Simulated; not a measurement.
## Simulated STM of 2 layers of NaCl on Au(100)

What would an STM show on 2 layers of NaCl on Au(100) at several biases?

Program: an electronic-structure code. Level of theory: plane-wave DFT, PBE-D3(BJ), built-in PAW, in the first sound run; inputs show where later runs differ. Results are calculated unless marked as measured.

### 1. Starting point

The cell holds 12 atoms: 8 Au, 2 Cl and 2 Na. Its edges and angles: a = 3.988 Å, b = 3.988 Å, c = 28.540 Å, α = 90.0°, β = 90.0°, γ = 90.0°. Vacuum lies along c.

### 2. Relaxing the slab

The structure is relaxed first, because levels and dipoles at a surface follow the positions of the outer atoms.

The input, input.yaml:

```yaml
crystal:
  lattice:
    - [3.98808225, 0.0, 0.0]
    - [0.0, 3.98808225, 0.0]
    - [0.0, 0.0, 28.54]
  atoms:
    - { symbol: Au, position: [0.0, 0.5, 0.2978276104] }
    - { symbol: Au, position: [0.5, 0.0, 0.2978276104] }
    - { symbol: Au, position: [0.0, 0.0, 0.3693062369] }
    - { symbol: Au, position: [0.5, 0.5, 0.3693062369] }
    - { symbol: Au, position: [0.0, 0.5, 0.4407848633] }
    - { symbol: Au, position: [0.5, 0.0, 0.4407848633] }
    - { symbol: Au, position: [0.0, 0.0, 0.5122634898] }
    - { symbol: Au, position: [0.5, 0.5, 0.5122634898] }
    - { symbol: Cl, position: [0.5, 0.5, 0.6033637001] }
    - { symbol: Na, position: [0.0, 0.0, 0.6033637001] }
    - { symbol: Cl, position: [0.0, 0.0, 0.7021723896] }
    - { symbol: Na, position: [0.5, 0.5, 0.7021723896] }
kpoints:
  mp_grid: { grid: [7, 7, 1] }
hamiltonian:
  xc: pbe
  dispersion: d3bj
scf:
  occupations: { method: fermi_dirac, width: 0.1 }
  convergence: { dr2_threshold: 1.0e-08 }
efield:
  axis: 3
  dipole_correction: true
  ramp_position: 0.97
  ramp_width: 0.06
relax:
  f_tol: 0.015
  max_steps: 90
  constraints: [{ sites: [0, 1, 2, 3] }]
output:
  write_potential: true
  write_density: true
  volumetric_format: npy
```

Launch:

```
dft run input.yaml --threads 4 --pin off --max-ram 6144MiB --backend cpu --events-out ev --progress --plain --runs-dir out
```

The runs that follow: images and spectra; the same run with other settings. Settings of the main run: cutoff 420 eV, 16×16×1 k-mesh, Fermi-Dirac occupations, smearing width 0.05 eV, surface 2 layers of NaCl on Au(100), biases (-0.2, -0.7, -1.5, 0.2, 0.7, 1.5) V, heights (2.5, 4) Å, PAW set soft 2.

What does the calculation give for the filled states, sample bias -1.5 V, setpoint the mean density at 2.5 Å; and empty states, sample bias +1.5 V, setpoint the mean density at 4 Å?

The bright spots lie over Cl in the filled states and over Cl in the empty states, with corrugations from 0.098 to 0.57 Å. Between 3 and 5 Å the density falls as exp(−2κz) with κ from 0.87 to 1.08 Å⁻¹, so the current drops by a factor of 5.7 to 8.7 per ångström. The Tersoff-Hamann model takes an s-wave tip and leaves out forces between tip and sample. Images nearer than 3 Å are at the edge of what it can describe.

```
work function                                                         : 4.19 eV
filled states, sample bias -0.2 V, setpoint the mean density at 2.5 Å : corrugation 0.41 Å, highest over Cl
filled states, sample bias -0.2 V, setpoint the mean density at 4 Å   : corrugation 0.15 Å, highest over Cl
filled states, sample bias -0.7 V, setpoint the mean density at 2.5 Å : corrugation 0.39 Å, highest over Cl
filled states, sample bias -0.7 V, setpoint the mean density at 4 Å   : corrugation 0.14 Å, highest over Cl
filled states, sample bias -1.5 V, setpoint the mean density at 2.5 Å : corrugation 0.57 Å, highest over Cl
empty states, sample bias +0.2 V, setpoint the mean density at 2.5 Å  : corrugation 0.53 Å, highest over Cl
empty states, sample bias +0.2 V, setpoint the mean density at 4 Å    : corrugation 0.21 Å, highest over Cl
empty states, sample bias +0.7 V, setpoint the mean density at 2.5 Å  : corrugation 0.55 Å, highest over Cl
empty states, sample bias +0.7 V, setpoint the mean density at 4 Å    : corrugation 0.24 Å, highest over Cl
empty states, sample bias +1.5 V, setpoint the mean density at 2.5 Å  : corrugation 0.28 Å, highest over Cl
empty states, sample bias +1.5 V, setpoint the mean density at 4 Å    : corrugation 0.098 Å, highest over Cl
```

The metal is strained in the plane to fit the layer, and one registry was run. Spin-orbit coupling is left out, which matters for the bands of elements this heavy.

Measured cost of this study's runs, whether or not they are used above (PBE-D3(BJ), NaAu4Cl, 12 atoms), all on 4 threads of Arm Neoverse V1, shared host:

| run | k-mesh | cutoff | wall time |
| --- | --- | --- | --- |
| relaxation of atoms | 7×7×1 | 420 eV | 1.8 min |
| SCF and DOS | 16×16×1 | 420 eV | 1.9 min |
| SCF (altered settings) | 4×4×1 | 420 eV | 12 s |
| SCF (altered settings) | 16×16×1 | 200 eV | 43 s |

[Logs are printed without paths, hosts, clocks, repeated set-up lines and the standing remarks that a program may print on its own settings, such as how far it seeks lower states.]

[Hosts, paths, dates, database ids (printed as entryN), source tags and the programs' standing remarks are cut or masked in the printed files.]
